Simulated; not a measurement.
# Phonons of Ag-Ir-Ag stack of (100) layers

Question: is the lattice of Ag-Ir-Ag stack of (100) layers stable, and if so, what are its coupling constant and resistivity?

Method: DFT PBE, scalar-relativistic, plane waves, PAW; PAW set soft_1.

Report form: the programs' logs are mostly left out.

## Step 1: Starting point

The cell holds 3 atoms: 2 Ag and 1 Ir. Its edges and angles: a = 2.715 Å, b = 2.715 Å, c = 14.840 Å, α = 90.0°, β = 90.0°, γ = 90.0°. Vacuum lies along c.

## Step 2: A first look on a coarse mesh

A single point on a coarse mesh shows the starting pressure, whether the crystal is a metal and what a step costs.

Input file input.yaml:

```yaml
crystal:
  lattice:
    - [2.71529, 0.0, 0.0]
    - [0.0, 2.71529, 0.0]
    - [0.0, 0.0, 14.84]
  atoms:
    - { symbol: Ag, position: [0.0, 0.0, 0.37061995] }
    - { symbol: Ir, position: [0.5, 0.5, 0.5] }
    - { symbol: Ag, position: [0.0, 0.0, 0.62938005] }
  periodic: [true, true, false]
kpoints:
  mp_grid: { grid: [6, 6, 1] }
hamiltonian:
  xc: pbe
  pseudopotentials: { kind: paw, paw: { folder: soft_1 } }
scf:
  occupations: { method: gaussian, width: 0.1 }
output:
  forces: true
  stress: true
  eigenvalues: true
```

Command:

```
$ dft run input.yaml --threads 4 --pin off --max-ram 12288MiB --backend cpu --events-out ev --progress --plain --runs-dir out
```

It took 2.7 s on 4 threads of Arm Neoverse V1, shared host; peak memory 0.49 GiB.

Numbers from this step:

| Quantity | Value |
| --- | --- |
| metallic on mesh | yes |
| gap on the k-mesh | 0 eV |

## Step 3: Rough relaxation

The start is far from rest, so a relaxation with loose thresholds does the first part.

Edit input.yaml of step 2 so:

```diff
@@ -11,3 +11,3 @@
 kpoints:
-  mp_grid: { grid: [6, 6, 1] }
+  mp_grid: { grid: [8, 8, 1] }
 hamiltonian:
@@ -21 +21,6 @@
   eigenvalues: true
+relax:
+  adjacent_minimum: "off"
+  f_tol: 0.05
+  max_steps: 80
+  cell: { stress_2d_tol: 0.02 }
```

Wall time 18 s (4 threads); peak memory 0.54 GiB.

The steps of the relaxation:

| step | energy less that of the first step (eV) | largest force component (eV/Å) | volume (Å³) |
| --- | --- | --- | --- |
| 1 | 0.0000 | 1.5584 | 232.10 |
| 2 | -0.3231 | 0.0274 | 239.40 |
| 3 | -0.3392 | 0.0502 | 235.62 |
| 4 | -0.3487 | 0.0019 | 227.25 |
| 5 | -0.3511 | 0.0131 | 229.89 |
| 6 | -0.3511 | 0.0014 | 229.95 |
| 7* | -0.3508 | 0.0015 | 229.95 |

Relaxation steps marked * repeat the geometry before them on a plane-wave basis chosen anew for their cell, so energy and pressure can jump there.

Forces are held to the 16 operations that the run works with; a distortion that breaks them can't arise in this run.

| cell as run | before | after | change |
| --- | --- | --- | --- |
| a (Å) | 2.715 | 2.703 | -0.5 % |
| b (Å) | 2.715 | 2.703 | -0.5 % |

The atoms that moved most (Å, along periodic axes as changes of fractional coordinates times the final cell, across vacuum about the mean position):

| atom | dx | dy | dz | length |
| --- | --- | --- | --- | --- |
| Ag1 | 0.000 | 0.000 | -0.266 | 0.266 |
| Ag3 | 0.000 | 0.000 | 0.266 | 0.266 |

The relaxed structure:

```xyz
3
Lattice="2.7027 0.0000 0.0000 0.0000 2.7027 0.0000 0.0000 0.0000 31.4800" Properties=species:S:1:pos:R:3
Ag    0.0000    0.0000    5.2336
Ir    1.3514    1.3514    7.4200
Ag    0.0000    0.0000    9.6064
```

The relaxation ends with a largest force component of 0.0015 eV/Å.

## Step 4: Relaxation

The structure is brought to rest under this functional.

input.yaml, the sections that differ from step 3:

```yaml
crystal:
  lattice:
    - [2.702729347, 0.0, 0.0]
    - [0.0, 2.702729347, 0.0]
    - [0.0, 0.0, 31.479999768]
  atoms:
    - { symbol: Ag, position: [0.0, 0.0, 0.1662530777] }
    - { symbol: Ir, position: [0.5, 0.5, 0.2357052114] }
    - { symbol: Ag, position: [0.0, 0.0, 0.3051573451] }
  periodic: [true, true, false]
kpoints:
  mp_grid: { grid: [12, 12, 1] }
relax:
  adjacent_minimum: "off"
  f_tol: 0.005
  max_steps: 80
  cell: { stress_2d_tol: 0.02 }
# hamiltonian, scf, output: as in step 3
```

Wall time 23 s (4 threads); peak memory 0.59 GiB.

Relaxation path:

| step | energy less that of the first step (eV) | largest force component (eV/Å) | volume (Å³) |
| --- | --- | --- | --- |
| 1 | 0.0000 | 0.0990 | 237.74 |
| 2 | -0.0012 | 0.1295 | 239.52 |
| 3 | -0.0044 | 0.0187 | 241.76 |
| 4 | -0.0049 | 0.0003 | 240.81 |
| 5 | -0.0053 | 0.0004 | 240.81 |

The log counts 1 steps on a newly chosen plane-wave basis, not all of them marked here; energy and pressure can jump at such steps.

| cell as run | before | after | change |
| --- | --- | --- | --- |
| a (Å) | 2.703 | 2.720 | +0.6 % |
| b (Å) | 2.703 | 2.720 | +0.6 % |

The atoms that moved most (Å, along periodic axes as changes of fractional coordinates times the final cell, across vacuum about the mean position):

| atom | dx | dy | dz | length |
| --- | --- | --- | --- | --- |
| Ag1 | 0.000 | 0.000 | 0.041 | 0.041 |
| Ag3 | 0.000 | 0.000 | -0.041 | 0.041 |

Final coordinates:

```cif
data_structure
_symmetry_space_group_name_H-M 'P 1'
_symmetry_Int_Tables_number 1
_cell_length_a 2.7201
_cell_length_b 2.7201
_cell_length_c 32.5454
_cell_angle_alpha 90.000
_cell_angle_beta 90.000
_cell_angle_gamma 90.000
_cell_volume 240.81
loop_
_atom_site_label
_atom_site_type_symbol
_atom_site_fract_x
_atom_site_fract_y
_atom_site_fract_z
_atom_site_occupancy
Ag1 Ag 0.00000 0.00000 0.16207 1
Ir2 Ir 0.50000 0.50000 0.22799 1
Ag3 Ag 0.00000 0.00000 0.29391 1
```

The relaxation ends with a largest force component of 3.6e-4 eV/Å.

## Step 5: Tight relaxation

Phonons are second derivatives about the minimum, so the remaining forces must be small: the thresholds are tightened.

input.yaml, the sections that differ from step 4:

```yaml
crystal:
  lattice:
    - [2.720122858, 0.0, 0.0]
    - [0.0, 2.720122858, 0.0]
    - [0.0, 0.0, 32.5454126111]
  atoms:
    - { symbol: Ag, position: [0.0, 0.0, 0.1620674296] }
    - { symbol: Ir, position: [0.5, 0.5, 0.2279891206] }
    - { symbol: Ag, position: [0.0, 0.0, 0.2939108116] }
  periodic: [true, true, false]
scf:
  occupations: { method: methfessel_paxton, width: 0.2 }
relax:
  adjacent_minimum: "off"
  f_tol: 0.001
  max_steps: 60
  cell: { stress_2d_tol: 0.002 }
# kpoints, hamiltonian, output: as in step 4
```

Elapsed: 22 s, on 4 threads; peak memory 0.6 GiB.

Little changed from the start: no atom moved by 0.005 Å and no cell edge by 0.1 %.

## Step 6: Lattice stability: q 2×2×1, k 6×6×1

Couplings are defined for a stable lattice alone, so phonons come first.

Input file input.yaml:

```yaml
crystal:
  lattice:
    - [2.7188398556, 0.0, 0.0]
    - [0.0, 2.7188398556, 0.0]
    - [0.0, 0.0, 32.5454126111]
  atoms:
    - { symbol: Ag, position: [0.0, 0.0, 0.1620098765] }
    - { symbol: Ir, position: [0.5, 0.5, 0.2279891206] }
    - { symbol: Ag, position: [0.0, 0.0, 0.2939683647] }
  periodic: [true, true, false]
kpoints:
  mp_grid: { grid: [6, 6, 1] }
hamiltonian:
  xc: pbe
  pseudopotentials: { kind: paw, paw: { folder: soft_1 } }
scf:
  occupations: { method: methfessel_paxton, width: 0.2 }
output:
  eigenvalues: true
phonons:
  method: dfpt
  qmesh: [2, 2, 1]
  temperatures: { t_max: 1000, t_step: 50 }
  qpath:
    path: [[0.0, 0.0, 0.0], [0.0, 0.5, 0.0], [0.5, 0.5, 0.0], [0.0, 0.0, 0.0]]
    npoints: 10
```

Wall time 92 s (4 threads); peak memory 0.9 GiB.

Numbers from this step:

| Item | Value |
| --- | --- |
| share of imaginary modes in the plain interpolation between solved wavevectors | 0.0504 |
| highest frequency, solved or plainly interpolated | 197.5 cm⁻¹ |

Solved on the 2×2×1 mesh alone; all other wavevectors are interpolated. Phonon branches along the path, in cm⁻¹:

| point | branch 1 | branch 2 | branch 3 | branch 4 | branch 5 | branch 6 | branch 7 | branch 8 | branch 9 |
| --- | --- | --- | --- | --- | --- | --- | --- | --- | --- |
| Γ | 0 | 0 | 0 | 64 | 64 | 90 | 90 | 103 | 150 |
| halfway | -21 | 36 | 52 | 55 | 90 | 122 | 128 | 146 | 157 |
| X | -53 | 38 | 42 | 95 | 98 | 114 | 136 | 194 | 198 |
| halfway | 14 | 89 | 91 | 118 | 136 | 139 | 145 | 193 | 194 |
| M | 80 | 86 | 86 | 93 | 163 | 188 | 188 | 192 | 192 |
| halfway | 26 | 72 | 76 | 124 | 125 | 139 | 141 | 146 | 157 |
| Γ | 0 | 0 | 0 | 64 | 64 | 90 | 90 | 103 | 150 |

Lowest modes at the softest wavevector of the mesh. Modes at q = (0.500, 0.000, 0.000), with each element's share of the kinetic energy (negative means imaginary):

| mode | frequency (cm⁻¹) | Ag % | Ir % |
| --- | --- | --- | --- |
| 1 | -53.3 | 44 | 56 |
| 2 | 38.0 | 100 | 0 |
| 3 | 42.2 | 100 | 0 |
| 4 | 94.8 | 0 | 100 |
| 5 | 98.0 | 100 | 0 |
| 6 | 114.4 | 9 | 91 |

Displacements in mode 1 (-53.3 cm⁻¹), the largest set to 1, in the home cell:
```
Ag1  0.00  0.00  0.83
Ir2  1.00  0.00  0.00
Ag3  0.00  0.00 -0.83
```

Displacements in mode 5 (98.0 cm⁻¹), the largest set to 1, in the home cell:
```
Ag1 0.00 0.00 1.00
Ir2 0.00 0.00 0.00
Ag3 0.00 0.00 1.00
```

Among the solved wavevectors the lowest mode, translations apart, is -53.3 cm⁻¹, imaginary.

## Step 7: Phonons by linear response: q 3×3×1, k 9×9×1

An imaginary mode on so few k-points may come from the sampling, so the phonons are repeated with another q and k mesh.

Edit input.yaml of step 6 so:

```diff
@@ -11,3 +11,3 @@
 kpoints:
-  mp_grid: { grid: [6, 6, 1] }
+  mp_grid: { grid: [9, 9, 1] }
 hamiltonian:
@@ -21,3 +21,3 @@
   method: dfpt
-  qmesh: [2, 2, 1]
+  qmesh: [3, 3, 1]
   temperatures: { t_max: 1000, t_step: 50 }
```

Run time: 4.1 min. Hardware: 4 threads; peak memory 1.6 GiB.

Numbers from this step:

| Item | Value |
| --- | --- |
| share of imaginary modes in the plain interpolation between solved wavevectors | 0.0998 |
| highest frequency, solved or plainly interpolated | 196.6 cm⁻¹ |

Solved on the 3×3×1 mesh alone; all other wavevectors are interpolated. Phonon branches along the path, in cm⁻¹:

| point | branch 1 | branch 2 | branch 3 | branch 4 | branch 5 | branch 6 | branch 7 | branch 8 | branch 9 |
| --- | --- | --- | --- | --- | --- | --- | --- | --- | --- |
| Γ | 0 | 0 | 0 | 63 | 63 | 90 | 90 | 107 | 152 |
| halfway | -37 | 16 | 40 | 53 | 74 | 117 | 124 | 143 | 154 |
| X | -69 | 40 | 41 | 42 | 57 | 94 | 134 | 192 | 197 |
| halfway | -54 | 37 | 55 | 89 | 114 | 136 | 143 | 192 | 192 |
| M | 33 | 33 | 48 | 85 | 90 | 188 | 188 | 192 | 192 |
| halfway | -56 | 33 | 46 | 106 | 124 | 140 | 142 | 145 | 146 |
| Γ | 0 | 0 | 0 | 63 | 63 | 90 | 90 | 107 | 152 |

Lowest modes at the softest wavevector of the mesh. Modes at q = (-0.333, 0.000, 0.000), with each element's share of the kinetic energy (negative means imaginary):

| mode | frequency (cm⁻¹) | Ag % | Ir % |
| --- | --- | --- | --- |
| 1 | -56.0 | 35 | 65 |
| 2 | 23.2 | 51 | 49 |
| 3 | 46.8 | 100 | 0 |
| 4 | 49.1 | 31 | 69 |
| 5 | 63.7 | 49 | 51 |
| 6 | 107.9 | 77 | 23 |

Displacements in mode 1 (-56.0 cm⁻¹), the largest set to 1, in the home cell (x, y, z of the real part, then of the imaginary part):
```
Ag1  0.01  0.00  0.67  0.03  0.00 -0.18
Ir2  0.97  0.00  0.00  0.25  0.00  0.00
Ag3  0.01  0.00 -0.67  0.03  0.00  0.18
```

Displacements in mode 4 (49.1 cm⁻¹), the largest set to 1, in the home cell (x, y, z of the real part, then of the imaginary part):
```
Ag1  0.14  0.00  0.44 -0.16  0.00  0.39
Ir2  0.00  0.00  0.95  0.00  0.00 -0.32
Ag3 -0.14  0.00  0.44  0.16  0.00  0.39
```

The modes has structure finer than the step of the table below, so its rows give means over 10 cm⁻¹, whole bins alone (the curve runs from -79 to 212 cm⁻¹). Peaks (cm⁻¹: height): Ag 93.1: 0.0695, 113.2: 0.0587, 131.5: 0.0508, 138.8: 0.0391, 155.3: 0.0437, 170.0: 0.0448, 190.1: 0.0789; Ir -57.0: 0.0304, 38.2: 0.0649, 52.8: 0.0589, 129.7: 0.0253.

Phonopy on the run's constants, 21x21x1 mesh, Gaussian sigma 2.1 cm⁻¹. Table of modes by wavenumber; means over each step; values in 1/cm⁻¹/cell:

| wavenumber (cm⁻¹) | Ag | Ir |
| --- | --- | --- |
| -70 | 0.00405 | 0.00710 |
| -60 | 0.00788 | 0.0230 |
| -50 | 0.00381 | 0.0179 |
| -40 | 0.00199 | 0.00925 |
| -30 | 9.8e-4 | 0.00484 |
| -20 | 0.00117 | 0.00492 |
| -10 | 4.7e-4 | 0.00105 |
| 0 | 0.00162 | 0.00203 |
| 10 | 0.00441 | 0.00548 |
| 20 | 0.00604 | 0.00891 |
| 30 | 0.0156 | 0.0340 |
| 40 | 0.0197 | 0.0477 |
| 50 | 0.0211 | 0.0457 |
| 60 | 0.0160 | 0.0161 |
| 70 | 0.0221 | 0.00250 |
| 80 | 0.0210 | 0.00402 |
| 90 | 0.0589 | 0.00647 |
| 100 | 0.0461 | 0.00548 |
| 110 | 0.0458 | 0.00807 |
| 120 | 0.0397 | 0.0107 |
| 130 | 0.0379 | 0.0171 |
| 140 | 0.0291 | 0.00708 |
| 150 | 0.0269 | 0.00578 |
| 160 | 0.0229 | 0.00125 |
| 170 | 0.0329 | 9.8e-4 |
| 180 | 0.0424 | 9.3e-4 |
| 190 | 0.0635 | 0.00130 |
| 200 | 0.00590 | 2.1e-4 |

No LO-TO term; unit eigenvectors of the mass-weighted matrix. Modes at Γ, with each element's share of the kinetic energy:

| mode | frequency (cm⁻¹) | symmetry | Ag % | Ir % |
| --- | --- | --- | --- | --- |
| 1 | 0.0 | unnamed | 53 | 47 |
| 2 | 0.0 | unnamed | 53 | 47 |
| 3 | 0.0 | unnamed | 53 | 47 |
| 4 | 62.9 | Eg | 100 | 0 |
| 5 | 62.9 | Eg | 100 | 0 |
| 6 | 89.6 | Eu | 47 | 53 |
| 7 | 89.6 | Eu | 47 | 53 |
| 8 | 106.6 | A1g | 100 | 0 |
| 9 | 152.0 | A2u | 47 | 53 |

Displacements in mode 5 (62.9 cm⁻¹), the largest set to 1:
```
Ag1  1.00  0.15  0.00
Ir2  0.00  0.00  0.00
Ag3 -1.00 -0.15  0.00
```

Displacements in mode 8 (106.6 cm⁻¹), the largest set to 1:
```
Ag1  0.00  0.00  1.00
Ir2  0.00  0.00  0.00
Ag3  0.00  0.00 -1.00
```

Among the solved wavevectors the lowest mode, translations apart, is -56 cm⁻¹, imaginary.

## Step 8: Lattice stability: Fermi–Dirac smearing of 0.3 eV

The phonons are repeated on the same meshes with a wide Fermi–Dirac smearing, to see whether the soft mode comes from sharp features of the Fermi surface.

Edit input.yaml of step 7 so:

```diff
@@ -16,3 +16,3 @@
 scf:
-  occupations: { method: methfessel_paxton, width: 0.2 }
+  occupations: { method: fermi_dirac, width: 0.3 }
 output:
```

Run time: 4.6 min. Hardware: 4 threads; peak memory 1.8 GiB.

Numbers from this step:

| Quantity | Value |
| --- | --- |
| share of imaginary modes in the plain interpolation between solved wavevectors | 0.0191 |
| highest frequency, solved or plainly interpolated | 198.1 cm⁻¹ |

Solved on the 3×3×1 mesh alone; all other wavevectors are interpolated. Phonon branches along the path, in cm⁻¹:

| point | branch 1 | branch 2 | branch 3 | branch 4 | branch 5 | branch 6 | branch 7 | branch 8 | branch 9 |
| --- | --- | --- | --- | --- | --- | --- | --- | --- | --- |
| Γ | 0 | 0 | 0 | 62 | 62 | 88 | 88 | 106 | 150 |
| halfway | 23 | 31 | 47 | 51 | 78 | 120 | 128 | 144 | 155 |
| X | -27 | 37 | 39 | 62 | 83 | 95 | 142 | 194 | 198 |
| halfway | 29 | 68 | 89 | 89 | 116 | 135 | 145 | 192 | 192 |
| M | 73 | 73 | 83 | 87 | 93 | 188 | 188 | 191 | 191 |
| halfway | 44 | 48 | 61 | 110 | 123 | 139 | 143 | 144 | 148 |
| Γ | 0 | 0 | 0 | 62 | 62 | 88 | 88 | 106 | 150 |

Lowest modes at the softest wavevector of the mesh. The modes at q = (0.000, 0.333, 0.000) (shares of kinetic energy by element, %):

| mode | frequency (cm⁻¹) | Ag % | Ir % |
| --- | --- | --- | --- |
| 1 | 9.8 | 47 | 53 |
| 2 | 30.0 | 72 | 28 |
| 3 | 44.4 | 100 | 0 |
| 4 | 61.7 | 43 | 57 |
| 5 | 71.3 | 28 | 72 |
| 6 | 113.2 | 66 | 34 |

Displacements in mode 1 (9.8 cm⁻¹), the largest set to 1, in the home cell (x, y, z of the real part, then of the imaginary part):
```
Ag1  0.00  0.01  0.86  0.00 -0.06  0.18
Ir2  0.00  0.95  0.00  0.00 -0.32  0.00
Ag3  0.00  0.01 -0.86  0.00 -0.06 -0.18
```

Displacements in mode 5 (71.3 cm⁻¹), the largest set to 1, in the home cell (x, y, z of the real part, then of the imaginary part):
```
Ag1 -0.46  0.00  0.00  0.37  0.00  0.00
Ir2  0.93  0.00  0.00  0.36  0.00  0.00
Ag3 -0.46  0.00  0.00  0.37  0.00  0.00
```

Among the solved wavevectors the lowest mode, translations apart, is 9.8 cm⁻¹, so these are real on this k mesh. This mesh lacks the wavevector at which the coarser one was unstable.

## Step 9: What came out

| Property | Result |
| --- | --- |
| phonon run of the rows without a label of their own | PBE, q 3×3×1, k 9×9×1 |
| softest mode on the q mesh | -56 cm⁻¹ at q = (-0.333, 0, 0) |
| highest frequency, solved or plainly interpolated | 197 cm⁻¹ |

What this shows: The lattice is dynamically unstable at this level: a mode at q = (-0.333, 0, 0) is imaginary, 56i cm⁻¹, so no harmonic coupling constant or resistivity is defined for this structure. These meshes are coarse, and single modes of a metal can move by tens of cm⁻¹ with the k mesh. The coarser mesh found an imaginary mode at another wavevector, which this mesh lacks. Spin–orbit coupling, left out here, matters for Ir. The structure was built by hand as an ordered model, and its stability against other phases was not tested.

[Logs are printed without paths, hosts, clocks, repeated set-up lines and the standing remarks that a program may print on its own settings, such as how far it seeks lower states.]

[Hosts, paths, dates, database ids (printed as entryN), source tags and the programs' standing remarks are cut or masked in the printed files.]
